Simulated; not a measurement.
## ZrS2 (1T monolayer): G0W0 under other settings

Aim: change settings of a G0W0 run on ZrS2 (1T monolayer) and see what moves.

Calculated with an electronic-structure code; G0W0 on LDA, plane waves, PAW.

This is a report of a sequence of runs, with most program output left out.

In doubt: GW ran without a cut-off Coulomb interaction for the vacuum (step 5), so the values of those runs are not to be relied on.

**1. Set-up**

The cell holds 3 atoms: 1 Zr and 2 S. Cell: a = 3.611 Å, b = 3.611 Å, c = 28.900 Å, α = 90.0°, β = 90.0°, γ = 120.0°. Vacuum lies along c.

Coordinates:

```cif
data_structure
_symmetry_space_group_name_H-M 'P 1'
_symmetry_Int_Tables_number 1
_cell_length_a 3.6110
_cell_length_b 3.6110
_cell_length_c 28.9000
_cell_angle_alpha 90.000
_cell_angle_beta 90.000
_cell_angle_gamma 120.000
_cell_volume 326.35
loop_
_atom_site_label
_atom_site_type_symbol
_atom_site_fract_x
_atom_site_fract_y
_atom_site_fract_z
_atom_site_occupancy
Zr1 Zr 0.00000 0.00000 0.50000 1
S2 S 0.33333 0.66667 0.54972 1
S3 S 0.66667 0.33333 0.45028 1
```

The structure was relaxed with LDA. The runs that relaxed it are not among those shown. The default PAW set here is soft_2. Its files were made with PBE. The Coulomb interaction is cut off across the vacuum.

**2. The base run: 6×6×1 mesh, 397 empty bands, screening to 66 eV**

Now the one-shot GW correction: screening in the RPA, then the self-energy of the levels asked for.

Input file input.yaml:

```yaml
crystal:
  lattice:
    - [3.6110148621, 0.0, 0.0]
    - [-1.8055074311, 3.127230604, 0.0]
    - [0.0, 0.0, 28.9]
  atoms:
    - { symbol: Zr, position: [0.0, 0.0, 0.5] }
    - { symbol: S, position: [0.3333333333, 0.6666666667, 0.5497185751] }
    - { symbol: S, position: [0.6666666667, 0.3333333333, 0.4502814249] }
  periodic: [true, true, false]
kpoints:
  mp_grid: { grid: [6, 6, 1] }
hamiltonian:
  xc: lda
scf:
  occupations: { method: fixed }
gw:
  n_empty_bands: 397
  ecut_chi: 66.0
  qp_bands: [v2, c2]
  qp_kpoints: band_edges
  screening: { model: contour_deformation }
```

On the command line:

```bash
> dft run input.yaml --threads 3 --pin off --max-ram 92160MiB --backend cuda --events-out ev --progress --plain --runs-dir out --devices 1 --max-vram 13GiB
```

The job ended after 21 s (1 × NVIDIA H100 80GB HBM3 (shared by 6 runs) with 3 threads of AMD EPYC 7R13 (Zen 3), shared host; peak memory 1.7 GiB; 22 s of CPU time).

This step gave:

* bands summed: 409
* plane waves in the screening matrix: 417
* q-points in the mesh: 36
* G0W0 gap on the mesh: 2.079 eV
* k of the valence top: 0, 0, 0
* k of the conduction bottom: 0, -0.5, 0
* starting gap on the mesh: 0.9784 eV
* Z at the valence top: 0.7077
* Z at the conduction bottom: 0.7136
* least direct G0W0 gap on the computed points: 2.808 eV

The gap on the mesh goes from 0.98 eV to 2.08 eV, a correction of +1.10 eV. Between the two edge states, bare exchange in place of the xc potential would open the gap by 6.81 eV, and correlation takes back 5.71 eV.

**3. Variant: frequency model**

input.yaml: that of step 2 with these lines changed.

```diff
@@ -21,2 +21,2 @@
   qp_kpoints: band_edges
-  screening: { model: contour_deformation }
+  screening: { model: godby_needs }
```

Wall time 30 s (1 × NVIDIA H100 80GB HBM3 (shared by 6 runs) with 3 threads); peak memory 2 GiB.

The G0W0 gap on the mesh is 2.145 eV.

Against the base:

```
        setting                 base       variant
frequency model  contour deformation  plasmon pole
```

```
                                    quantity  variant   base
                    starting gap on the mesh    0.978  0.978
                        G0W0 gap on the mesh    2.145  2.079
least direct G0W0 gap on the computed points    2.910  2.808
                        Z at the valence top    0.762  0.708
                  Z at the conduction bottom    0.774  0.714
```

**4. Variant: taller cell**

The cell differs from the one that the last finished run ended in (c 28.900 → 40.900 Å).

Input file input.yaml:

```yaml
crystal:
  lattice:
    - [3.6110148621, 0.0, 0.0]
    - [-1.8055074311, 3.127230604, 0.0]
    - [0.0, 0.0, 40.9]
  atoms:
    - { symbol: Zr, position: [0.0, 0.0, 0.5] }
    - { symbol: S, position: [0.3333333333, 0.6666666667, 0.5351312181] }
    - { symbol: S, position: [0.6666666667, 0.3333333333, 0.4648687819] }
  periodic: [true, true, false]
kpoints:
  mp_grid: { grid: [6, 6, 1] }
hamiltonian:
  xc: lda
scf:
  occupations: { method: fixed }
gw:
  n_empty_bands: 562
  ecut_chi: 66.0
  qp_bands: [v2, c2]
  qp_kpoints: band_edges
  screening: { model: contour_deformation }
```

The job ended after 35 s (1 × NVIDIA H100 80GB HBM3 (shared by 6 runs) with 3 threads; peak memory 2.2 GiB; 54 s of CPU time).

The G0W0 gap on the mesh is 2.080 eV.

Against the base:

```
        setting  base  variant
    empty bands   397      562
cell height (Å)  28.9     40.9
```

```
                                    quantity  variant   base
                    starting gap on the mesh    0.978  0.978
                        G0W0 gap on the mesh    2.080  2.079
least direct G0W0 gap on the computed points    2.808  2.808
                        Z at the valence top    0.708  0.708
                  Z at the conduction bottom    0.714  0.714
```

**5. Variant: repeated sheets, Coulomb interaction not cut**

The cell differs from the one that the last finished run ended in (c 40.900 → 14.800 Å).

Input file input.yaml:

```yaml
crystal:
  lattice:
    - [3.6110148621, 0.0, 0.0]
    - [-1.8055074311, 3.127230604, 0.0]
    - [0.0, 0.0, 14.8]
  atoms:
    - { symbol: Zr, position: [0.0, 0.0, 0.5] }
    - { symbol: S, position: [0.3333333333, 0.6666666667, 0.5970855959] }
    - { symbol: S, position: [0.6666666667, 0.3333333333, 0.4029144041] }
  periodic: [true, true, true]
kpoints:
  mp_grid: { grid: [6, 6, 1] }
hamiltonian:
  xc: lda
scf:
  occupations: { method: fixed }
gw:
  n_empty_bands: 203
  ecut_chi: 66.0
  qp_bands: [v2, c2]
  qp_kpoints: band_edges
  screening: { model: contour_deformation }
```

Elapsed: 11 s, on 1 × NVIDIA H100 80GB HBM3 (shared by 6 runs) with 3 threads; peak memory 1.2 GiB; 9.6 s of CPU time.

Against the base:

```
        setting               base  variant
    empty bands                397      203
cell height (Å)               28.9     14.8
Coulomb cut-off  across the vacuum     none
```

```
                                    quantity  variant   base
                    starting gap on the mesh    0.978  0.978
                        G0W0 gap on the mesh    1.985  2.079
least direct G0W0 gap on the computed points    2.711  2.808
                        Z at the valence top    0.712  0.708
                  Z at the conduction bottom    0.718  0.714
```

**6. Results**

| Item | Value |
| --- | --- |
| base | 2.08 eV, 21 s |
| frequency model | 2.14 eV, 30 s |
| taller cell | 2.08 eV, 35 s |
| repeated sheets, Coulomb interaction not cut | 1.99 eV, 11 s |

**Reading.** Frequency model: the gap moves by +0.07 eV. Taller cell: the gap moves by +0.001 eV. The variant differs from the base in empty bands and cell height together, so the change can't be laid to one of them. Repeated sheets, Coulomb interaction not cut: the gap moves by −0.09 eV; such settings are too crude to quote. The variant differs from the base in empty bands, cell height and Coulomb cut-off together, so the change can't be laid to one of them. All runs here use a coarse mesh and modest cutoffs; they test settings and are not final values. The mesh in the plane is coarse for a sheet; gap and any exciton binding can still move on denser ones. The many-body steps are scalar-relativistic: spin-orbit coupling is not in them.

[Paths, hosts, dates, memory and timing lines, banners, echoed tables and standing remarks are left out of the program output.]

[Logs are printed without paths, hosts, clocks, repeated set-up lines and the standing remarks that a program may print on its own settings, such as how far it seeks lower states.]

[Runs of the session that timed out or met a known fault of the program may be left out.]

[Cells called generated may have been cut or substituted from an entry of the Crystallography Open Database or the Materials Project.]

[Hosts, paths, dates, database ids (printed as entryN), source tags and the programs' standing remarks are cut or masked in the printed files.]
